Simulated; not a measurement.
# 1T-SiSTe bilayer (like faces together) in a perpendicular field, part 3 of 4

What dipole does a perpendicular field induce in the 1T-SiSTe bilayer (like faces together)? A positive field points along +c.

Plane-wave DFT, LDA, built-in PAW (the session's first sound run).

So far. Step 8 (Single point, field 0.3 V/Å): The dipole is 0.199 e·Å.

**9. Response, atoms held**

This step: plane-wave DFT, LDA, built-in PAW; response to a field along the normal, atoms held.

The dipoles give the slope, and the difference of two potentials shows where the field is screened.

This step gave:

```
equivalent conductor thickness p/(ε₀AE) : 11.63 Å
distance between the outer atoms        : 8.956 Å
```

The dipole of the cell by applied field:

```
applied field (V/Å)  dipole of the cell (e·Å)
             -0.050                   -0.0343
              0.000                   -8.9e-4
              0.050                    0.0325
              0.100                    0.0659
              0.200                     0.133
              0.300                     0.199
```

Local field over the applied field, running mean. From the potentials at -0.05 and 0.05 V/Å; running mean over 2.5 Å. The local field over applied field by z:

z (Å), local field over applied field and a bar:
```
      4.5      0.998 ##############################
      5.0      0.992 ##############################
      5.5      0.978 #############################
      6.0      0.940 ############################
      6.5      0.859 ##########################
      7.0      0.722 ######################
      7.5      0.552 #################
      8.0      0.376 ###########
      8.5      0.212 ######
      9.0      0.089 ###
      9.5      0.032 #
     10.0      0.010 
     10.5      0.001 
     11.0      0.003 
     11.5      0.008 
     12.0      0.010 
     12.5      0.015 
     13.0      0.020 #
     13.5      0.021 #
     14.0      0.021 #
     14.5      0.016 
     15.0      0.012 
     15.5      0.010 
     16.0      0.005 
     16.5      0.004 
     17.0      0.013 
     17.5      0.034 #
     18.0      0.096 ###
     18.5      0.224 #######
     19.0      0.390 ############
     19.5      0.567 #################
     20.0      0.735 ######################
     20.5      0.869 ##########################
     21.0      0.945 ############################
     21.5      0.980 #############################
     22.0      0.993 ##############################
     22.5      0.998 ##############################
```

Electrons, planar mean, per unit field. Induced electron density against z:

z (Å), induced electron density (e/Å³ per V/Å) and a bar from the least value:
```
      4.5    0.00001 ###############
      5.0    0.00003 ###############
      5.5    0.00010 ################
      6.0    0.00030 #################
      6.5    0.00079 ###################
      7.0    0.00178 ########################
      7.5    0.00308 ##############################
      8.0    0.00303 ##############################
      8.5    0.00106 ####################
      9.0    0.00075 ###################
      9.5    0.00052 ##################
     10.0   -0.00035 #############
     10.5   -0.00036 #############
     11.0    0.00029 #################
     11.5    0.00002 ###############
     12.0    0.00008 ################
     12.5   -0.00022 ##############
     13.0   -0.00029 ##############
     13.5    0.00000 ###############
     14.0    0.00029 #################
     14.5    0.00019 ################
     15.0   -0.00006 ###############
     15.5   -0.00008 ###############
     16.0   -0.00030 ##############
     16.5    0.00044 #################
     17.0    0.00030 #################
     17.5   -0.00049 #############
     18.0   -0.00076 ############
     18.5   -0.00117 ##########
     19.0   -0.00315 
     19.5   -0.00300 #
     20.0   -0.00168 #######
     20.5   -0.00072 ############
     21.0   -0.00027 ##############
     21.5   -0.00009 ###############
     22.0   -0.00003 ###############
     22.5   -0.00001 ###############
```

By hand: between -0.05 and 0.05 V/Å the dipole changes by 0.06675 e·Å, a slope of 0.6675 e·Å²/V. A perfect conductor of thickness t has p = ε₀AEt, so t = 180.95 × 0.6675 / 10.389 = 11.63 Å (e/ε₀ = 180.95 V·Å, A in Å²).

The induced dipole is that of a conductor 11.63 Å thick.

**10. Relaxing in the field, field 0.1 V/Å**

This step: plane-wave DFT, LDA, built-in PAW.

Now the atoms may follow the field. A weak field makes forces of meV/Å to tens of meV/Å, so the force tolerance is set well below the usual one.

input.yaml reads:

```yaml
crystal:
  lattice:
    - [3.4634931752, 0.0, 0.0]
    - [-1.7317465876, 2.9994730755, 0.0]
    - [0.0, 0.0, 26.9564249314]
  atoms:
    - { symbol: Te, position: [0.6666666667, 0.3333333333, 0.3338721668] }
    - { symbol: Si, position: [0.0, 0.0, 0.3989006409] }
    - { symbol: S, position: [0.3333333333, 0.6666666667, 0.444584665] }
    - { symbol: Te, position: [0.0, 0.0, 0.6661278332] }
    - { symbol: Si, position: [0.3333333333, 0.6666666667, 0.600924172] }
    - { symbol: S, position: [0.6666666667, 0.3333333333, 0.5551833296] }
kpoints:
  mp_grid: { grid: [12, 12, 1] }
hamiltonian:
  xc: lda
scf:
  occupations: { method: fermi_dirac, width: 0.05 }
  convergence: { dr2_threshold: 1.0e-10 }
efield:
  axis: 3
  dipole_correction: true
  ramp_position: 0.9659
  ramp_width: 0.0683
  amplitude: 0.1
relax:
  f_tol: 0.001
  max_steps: 60
output:
  write_potential: true
  write_density: true
  volumetric_format: npy
```

Run with:

```bash
> dft run input.yaml --threads 4 --pin off --max-ram 6144MiB --backend cpu --events-out ev --progress --plain --runs-dir out
```

Numbers of over 12 decimals in the logs are rounded to 6 here.

Log:

```text
[...]
Crystal: 6 atoms, lattice volume = 280.041 Å³
Basis set: ecut = 420 eV, 5497 PW (Γ)
Bands: 32, of which v1, the nominal top of the filled ones, is band 26 counted from 1 (25 counted from 0)
Symmetry: 6 space group operations
[...]
k-points: 19 of 144 (time reversal used)
[...]
SCF iter   1: F=—  HF=-16612.141183 eV  |F-HF|=—  |Δ(HF+E_count)|=         —  Δρ=2.03e-2  dr2=2.00e0  ethr=3.10e-3  p=0.067 e·Å  D=4.34e-2 V/Å  ΔV_dip=-1.17 eV  dr2_dipole=1.41e-3  V_vac-E_F(+/−)=6.27/5.00 eV  ⟨swp⟩=12.1  Hψ=3718  notcnv=0
[...]
SCF iter  11: F=-16611.711331 eV  HF=-16611.711331 eV  |F-HF|=3.64e-12  |Δ(HF+E_count)|=  2.55e-11  Δρ=8.52e-8  dr2=2.36e-11  ethr=1.00e-12  p=0.065 e·Å  D=4.21e-2 V/Å  ΔV_dip=-1.14 eV  dr2_dipole=3.28e-13  V_vac-E_F(+/−)=5.18/3.87 eV  ⟨swp⟩=8.0  Hψ=3312  notcnv=0
SCF 1 converged in 11 iterations: F = -16611.711331 eV  dr2 = 2.36e-11
[...]
relax step   1: F+E_penalty+E_count = -16611.71133123 eV  Δ(F+E_penalty+E_count) = +0.000e0 eV  max|allowed force component| = 8.521e-3 eV/Å  Δτ_max = 0.0000 Å  (11 SCF iters, accepted)
[...]
SCF iter   7: F=-16611.711334 eV  HF=-16611.711334 eV  |F-HF|=2.55e-11  |Δ(HF+E_count)|=  1.09e-11  Δρ=5.30e-8  dr2=2.03e-11  ethr=1.00e-12  p=0.065 e·Å  D=4.22e-2 V/Å  ΔV_dip=-1.14 eV  dr2_dipole=3.71e-13  V_vac-E_F(+/−)=5.17/3.87 eV  ⟨swp⟩=7.9  Hψ=3200  notcnv=0
SCF 2 converged in 7 iterations: F = -16611.711334 eV  dr2 = 2.03e-11
relax step   2: F+E_penalty+E_count = -16611.71133358 eV  Δ(F+E_penalty+E_count) = -2.352e-6 eV  max|allowed force component| = 4.265e-3 eV/Å  Δτ_max = 0.0041 Å  (7 SCF iters, accepted)
SCF iter   1: F=—  HF=-16611.711275 eV  |F-HF|=—  |Δ(HF+E_count)|=         —  Δρ=9.03e-5  dr2=2.32e-5  ethr=4.72e-7  p=0.065 e·Å  D=4.22e-2 V/Å  ΔV_dip=-1.14 eV  dr2_dipole=1.49e-6  V_vac-E_F(+/−)=5.17/3.87 eV  ⟨swp⟩=2.4  Hψ=1370  notcnv=0  defer=10
[...]
SCF iter   6: F=-16611.711338 eV  HF=-16611.711338 eV  |F-HF|=2.18e-11  |Δ(HF+E_count)|=  1.42e-10  Δρ=1.01e-7  dr2=4.73e-11  ethr=1.00e-12  p=0.065 e·Å  D=4.22e-2 V/Å  ΔV_dip=-1.14 eV  dr2_dipole=2.65e-12  V_vac-E_F(+/−)=5.17/3.87 eV  ⟨swp⟩=8.1  Hψ=3458  notcnv=0
SCF 3 converged in 6 iterations: F = -16611.711338 eV  dr2 = 4.73e-11
relax step   3: F+E_penalty+E_count = -16611.71133782 eV  Δ(F+E_penalty+E_count) = -4.238e-6 eV  max|allowed force component| = 2.667e-3 eV/Å  Δτ_max = 0.0022 Å  (6 SCF iters, accepted)
[...]
relax step   4: F+E_penalty+E_count = -16611.71133809 eV  Δ(F+E_penalty+E_count) = -2.671e-7 eV  max|allowed force component| = 1.569e-3 eV/Å  Δτ_max = 0.0002 Å  (5 SCF iters, accepted)
SCF iter   1: F=—  HF=-16611.711338 eV  |F-HF|=—  |Δ(HF+E_count)|=         —  Δρ=3.61e-6  dr2=1.35e-7  ethr=1.03e-9  p=0.065 e·Å  D=4.22e-2 V/Å  ΔV_dip=-1.14 eV  dr2_dipole=2.35e-10  V_vac-E_F(+/−)=5.17/3.87 eV  ⟨swp⟩=2.2  Hψ=1228  notcnv=0  defer=10
[...]
SCF iter   5: F=-16611.711338 eV  HF=-16611.711338 eV  |F-HF|=7.64e-11  |Δ(HF+E_count)|=  2.18e-11  Δρ=5.96e-8  dr2=5.24e-11  ethr=1.00e-12  p=0.065 e·Å  D=4.22e-2 V/Å  ΔV_dip=-1.14 eV  dr2_dipole=9.27e-12  V_vac-E_F(+/−)=5.17/3.87 eV  ⟨swp⟩=7.9  Hψ=3263  notcnv=0
SCF 5 converged in 5 iterations: F = -16611.711338 eV  dr2 = 5.24e-11
relax step   5: F+E_penalty+E_count = -16611.71133823 eV  Δ(F+E_penalty+E_count) = -1.385e-7 eV  max|allowed force component| = 3.135e-5 eV/Å  Δτ_max = 0.0001 Å  (5 SCF iters, accepted)
[...]
the band table was solved once a step of the walk had ended and its energy, with any forces and stress, was formed, with the checks that follow a solve (2972 applications of the Hamiltonian). They found nothing against the state; the energy, forces and stress were not computed again (output.eigenvalues in the input reference)
[...]
SCF converged after 5 iterations
Free energy (F): -16611.711338 eV
[...]
Internal energy: -16611.694059 eV  (E = F + TS)
E sigma→0 (E₀):  -16611.702699 eV
Entropy (-TS):   -0.017279 eV (-2.880 meV/atom)
Fermi energy:    1.714239 eV
Dipole field:    D = 0.042190 V/Å  (p = 0.065293 e·Å, saw-weighted, corrected)
Work function:   not extracted (applied field tilts the vacuum); planar V_es + V_field profile in the machine report
[...]
--- Forces (eV/Å), atoms counted from 1 ---
  atom   1  Te     0.00000000     0.00000000    -0.00001669
  atom   2  Si     0.00000000    -0.00000000     0.00003925
  atom   3  S      0.00000000    -0.00000000    -0.00001534
  atom   4  Te     0.00000000     0.00000000     0.00003256
  atom   5  Si     0.00000000     0.00000000    -0.00000623
  atom   6  S      0.00000000    -0.00000000     0.00001381
  max |Σ_I F_I| component: 4.74e-5 eV/Å
--- Band table (eV; the first three rows and the last of 19) ---
  k-point 0: bands = [... 22 lower, 2.2445, 2.2445, 2.2955, 2.2955, 2.6171, 2.9617, 4.9190, 5.0993, ... 2 higher]
  k-point 1: bands = [... 22 lower, 1.4394, 1.4913, 2.1705, 2.2213, 3.1604, 3.3683, 4.8782, 4.9622, ... 2 higher]
  k-point 2: bands = [... 22 lower, 0.0067, 0.1921, 1.9036, 1.9590, 3.2599, 3.3655, 4.7595, 4.9634, ... 2 higher]
  k-point 18: bands = [... 22 lower, -0.9788, -0.9526, -0.1790, -0.1277, 2.1656, 2.2430, 5.3299, 5.4131, ... 2 higher]
--- Relaxed structure (5 steps of the walk, 5 accepted, 0 SCFs on fresh bases) ---
  F+E_penalty+E_count = -16611.71133823 eV   max|allowed force component| = 3.135e-5 eV/Å
  atoms:
    - { symbol: Te, position: [0.666667, 0.333333, 0.333831] }
    - { symbol: Si, position: [0, 0, 0.398851] }
    - { symbol: S, position: [0.333333, 0.666667, 0.444518] }
    - { symbol: Te, position: [0, 0, 0.666188] }
    - { symbol: Si, position: [0.333333, 0.666667, 0.600990] }
    - { symbol: S, position: [0.666667, 0.333333, 0.555216] }
```

Elapsed: 16 s, on 4 threads of Arm Neoverse V1, shared host; peak memory 0.57 GiB; 62 s of CPU time.

Hardly anything moved in the relaxation; the energy changed by under 0.2 meV an atom.

Numbers from this step:

```
energy at zero smearing : -16611.7027 eV
dipole along the normal : 0.06529 e·Å
```

The relaxation took 5 steps and lowered the energy by 7.0e-6 eV; the largest force on the free atoms ends at 3.1e-5 eV/Å.

The dipole is 0.0653 e·Å.

**11. Relaxing in the field, field -0.1 V/Å**

The opposite sign, again from the field-free geometry; the difference of the two cancels what relaxes without a field.

input.yaml, as its differences from that of step 10:

```diff
@@ -24,3 +24,3 @@
   ramp_width: 0.0683
-  amplitude: 0.1
+  amplitude: -0.1
 relax:
```

Log:

```text
[...]
Crystal: 6 atoms, lattice volume = 280.041 Å³
Basis set: ecut = 420 eV, 5497 PW (Γ)
Bands: 32, of which v1, the nominal top of the filled ones, is band 26 counted from 1 (25 counted from 0)
Symmetry: 6 space group operations
[...]
k-points: 19 of 144 (time reversal used)
[...]
F+E_penalty+E_count = -16611.71167840 eV   max|allowed force component| = 6.880e-5 eV/Å
  atoms:
    - { symbol: Te, position: [0.666667, 0.333333, 0.333847] }
    - { symbol: Si, position: [0, 0, 0.398874] }
    - { symbol: S, position: [0.333333, 0.666667, 0.444591] }
    - { symbol: Te, position: [0, 0, 0.666133] }
    - { symbol: Si, position: [0.333333, 0.666667, 0.600936] }
    - { symbol: S, position: [0.666667, 0.333333, 0.555212] }
[key lines of the parts left out:]
SCF converged after 5 iterations
Free energy (F): -16611.711678 eV
Fermi energy:    1.715278 eV
Dipole field:    D = -0.044379 V/Å  (p = -0.068681 e·Å, saw-weighted, corrected)
```

The job ended after 14 s (4 threads; peak memory 0.56 GiB).

Hardly anything moved in the relaxation; the energy changed by under 0.2 meV an atom.

Numbers from this step:

* energy at zero smearing: -16611.7031 eV
* dipole along the normal: -0.06868 e·Å

The relaxation took 4 steps and lowered the energy by 5.4e-6 eV; the largest force on the free atoms ends at 6.9e-5 eV/Å.

The dipole is -0.0687 e·Å.

**12. Response, atoms relaxed**

This step: plane-wave DFT, LDA, built-in PAW; response to a field along the normal, atoms relaxed.

The same analysis on the two relaxed runs holds the ionic part too; their mesh is coarser, so small differences from the held value can come from that.

Numbers from this step:

| Property | Result |
| --- | --- |
| equivalent conductor thickness p/(ε₀AE) | 11.67 Å |
| distance between the outer atoms | 8.957 Å |

Table of dipole of the cell by applied field:

```
applied field (V/Å)  dipole of the cell (e·Å)
            -0.1000                   -0.0687
             0.1000                    0.0653
```

Local field over the applied field, running mean. From the potentials at -0.1 and 0.1 V/Å; running mean over 2.5 Å. Table of local field over applied field by z:

```
z (Å)  local field over applied field
    5                           0.992
    6                           0.938
    7                           0.712
    8                           0.361
    9                          0.0740
   10                         -0.0248
   11                          0.0317
   12                          0.0267
   13                          0.0347
   14                         -0.0106
   15                          4.1e-4
   16                        -0.00240
   17                        -0.00633
   18                           0.107
   19                           0.411
   20                           0.764
   21                           0.948
   22                           0.993
```

Electrons, planar mean, per unit field. Induced electron density against z:

```
z (Å)  induced electron density (e/Å³ per V/Å)
  4.5                                   1.0e-5
  5.0                                   3.4e-5
  5.5                                   1.0e-4
  6.0                                   3.0e-4
  6.5                                   8.1e-4
  7.0                                  0.00187
  7.5                                  0.00338
  8.0                                  0.00390
  8.5                                  0.00532
  9.0                                   8.4e-4
  9.5                                 -0.00331
 10.0                                  -6.1e-4
 10.5                                   1.1e-5
 11.0                                  0.00340
 11.5                                  0.00252
 12.0                                  -7.2e-4
 12.5                                 -0.00351
 13.0                                 -0.00284
 13.5                                  -7.2e-4
 14.0                                  -1.8e-4
 14.5                                  -3.1e-4
 15.0                                  -9.1e-4
 15.5                                 -0.00112
 16.0                                  -3.8e-4
 16.5                                  -7.1e-4
 17.0                                 -0.00133
 17.5                                  -0.0146
 18.0                                  0.00275
 18.5                                   0.0114
 19.0                                  -7.3e-4
 19.5                                 -0.00222
 20.0                                 -0.00148
 20.5                                  -6.7e-4
 21.0                                  -2.6e-4
 21.5                                  -9.0e-5
 22.0                                  -2.9e-5
 22.5                                  -9.4e-6
```

The induced dipole is that of a conductor 11.67 Å thick.

**13. Same geometry, cutoff 420 eV, functional LDA**

This step: plane-wave DFT, LDA, built-in PAW.

The geometry is kept and the functional is LDA; other changes against the main runs: SCF threshold 1.0e-10 → 1.0e-09 eV and k-mesh 18×18×1 → 6×6×1.

input.yaml, as its differences from that of step 11:

```diff
@@ -13,3 +13,3 @@
 kpoints:
-  mp_grid: { grid: [12, 12, 1] }
+  mp_grid: { grid: [6, 6, 1] }
 hamiltonian:
@@ -18,3 +18,3 @@
   occupations: { method: fermi_dirac, width: 0.05 }
-  convergence: { dr2_threshold: 1.0e-10 }
+  convergence: { dr2_threshold: 1.0e-09 }
 efield:
@@ -24,6 +24,3 @@
   ramp_width: 0.0683
-  amplitude: -0.1
-relax:
-  f_tol: 0.001
-  max_steps: 60
+  amplitude: 0.1
 output:
```

Log:

```text
[...]
Crystal: 6 atoms, lattice volume = 280.041 Å³
Basis set: ecut = 420 eV, 5497 PW (Γ)
Bands: 32, of which v1, the nominal top of the filled ones, is band 26 counted from 1 (25 counted from 0)
Symmetry: 6 space group operations
[...]
k-points: 7 of 36 (time reversal used)
[...]
SCF iter   1: F=—  HF=-16612.163413 eV  |F-HF|=—  |Δ(HF+E_count)|=         —  Δρ=1.98e-2  dr2=2.22e0  ethr=3.10e-3  p=0.067 e·Å  D=4.34e-2 V/Å  ΔV_dip=-1.17 eV  dr2_dipole=1.90e-4  V_vac-E_F(+/−)=6.16/4.89 eV  ⟨swp⟩=11.9  Hψ=1354  notcnv=0
[...]
SCF iter  11: F=-16611.737013 eV  HF=-16611.737013 eV  |F-HF|=7.28e-11  |Δ(HF+E_count)|=  3.57e-10  Δρ=1.16e-7  dr2=9.28e-11  ethr=1.92e-12  p=0.066 e·Å  D=4.26e-2 V/Å  ΔV_dip=-1.15 eV  dr2_dipole=1.20e-11  V_vac-E_F(+/−)=5.05/3.75 eV  ⟨swp⟩=7.1  Hψ=618  notcnv=0
SCF 1 converged in 11 iterations: F = -16611.737013 eV  dr2 = 9.28e-11
[...]
SCF converged after 11 iterations
Free energy (F): -16611.737013 eV
[...]
Internal energy: -16611.702153 eV  (E = F + TS)
E sigma→0 (E₀):  -16611.719583 eV
Entropy (-TS):   -0.034860 eV (-5.810 meV/atom)
Fermi energy:    1.822199 eV
Dipole field:    D = 0.042624 V/Å  (p = 0.065965 e·Å, saw-weighted, corrected)
Work function:   not extracted (applied field tilts the vacuum); planar V_es + V_field profile in the machine report
[...]
--- Band table (eV; the first three rows and the last of 7) ---
  k-point 0: bands = [... 22 lower, 2.2238, 2.2238, 2.2518, 2.2518, 2.6795, 3.0340, 4.9248, 5.0907, ... 2 higher]
  k-point 1: bands = [... 22 lower, -0.0258, 0.1757, 1.8744, 1.9137, 3.2986, 3.4010, 4.7815, 4.9854, ... 2 higher]
  k-point 2: bands = [... 22 lower, -0.6140, -0.1600, 1.1048, 1.1796, 1.7371, 1.8380, 4.6567, 4.7639, ... 2 higher]
  k-point 6: bands = [... 22 lower, -0.9722, -0.9329, -0.1945, -0.1271, 2.1764, 2.2404, 5.3358, 5.4234, ... 2 higher]
```

Elapsed: 2.5 s, on 4 threads; peak memory 0.52 GiB.

This step gave:

```yaml
energy_at_zero_smearing: -16611.7196 eV
dipole_along_the_normal: 0.06596 e·Å
```

The dipole is 0.0660 e·Å.

**14. Same geometry, cutoff 420 eV, functional LDA (run 2)**

The same run in the opposite field.

input.yaml, as its differences from that of step 13:

```diff
@@ -24,3 +24,3 @@
   ramp_width: 0.0683
-  amplitude: 0.1
+  amplitude: -0.1
 output:
```

Log:

```text
[...]
Crystal: 6 atoms, lattice volume = 280.041 Å³
Basis set: ecut = 420 eV, 5497 PW (Γ)
Bands: 32, of which v1, the nominal top of the filled ones, is band 26 counted from 1 (25 counted from 0)
Symmetry: 6 space group operations
[...]
k-points: 7 of 36 (time reversal used)
[...]
k-point 0: bands = [... 22 lower, 2.2272, 2.2272, 2.2486, 2.2486, 2.6808, 3.0332, 4.9295, 5.0894, ... 2 higher]
  k-point 1: bands = [... 22 lower, -0.0255, 0.1755, 1.8766, 1.9117, 3.2992, 3.4007, 4.7868, 4.9794, ... 2 higher]
  k-point 2: bands = [... 22 lower, -0.6132, -0.1601, 1.1059, 1.1787, 1.7359, 1.8394, 4.6690, 4.7516, ... 2 higher]
  k-point 6: bands = [... 22 lower, -0.9758, -0.9272, -0.2110, -0.1119, 2.1881, 2.2290, 5.3195, 5.4432, ... 2 higher]
[key lines of the parts left out:]
SCF converged after 11 iterations
Free energy (F): -16611.737239 eV
Fermi energy:    1.822740 eV
Dipole field:    D = -0.044096 V/Å  (p = -0.068242 e·Å, saw-weighted, corrected)
```

It took 2.4 s on 4 threads; peak memory 0.52 GiB; 8.9 s of CPU time.

The dipole is -0.0682 e·Å.

**15. Response at this level**

This step: plane-wave DFT, LDA, built-in PAW; response to a field along the normal, atoms held.

The two signs of the field give the slope at this level.

Numbers from this step:

```yaml
equivalent_conductor_thickness_p_eps_0ae: 11.69 Å
distance_between_the_outer_atoms: 8.956 Å
```

The induced dipole is that of a conductor 11.69 Å thick.

(Continued in part 4 of 4.)

[Logs are printed without paths, hosts, clocks, repeated set-up lines and the standing remarks that a program may print on its own settings, such as how far it seeks lower states.]

[Hosts, paths, dates, database ids (printed as entryN), source tags and the programs' standing remarks are cut or masked in the printed files.]

[Maps of the electrostatic potential energy from the program leave out the sawtooth potential of an applied field or a dipole correction, so their vacuum need not be flat; planar profiles and work functions include it.]
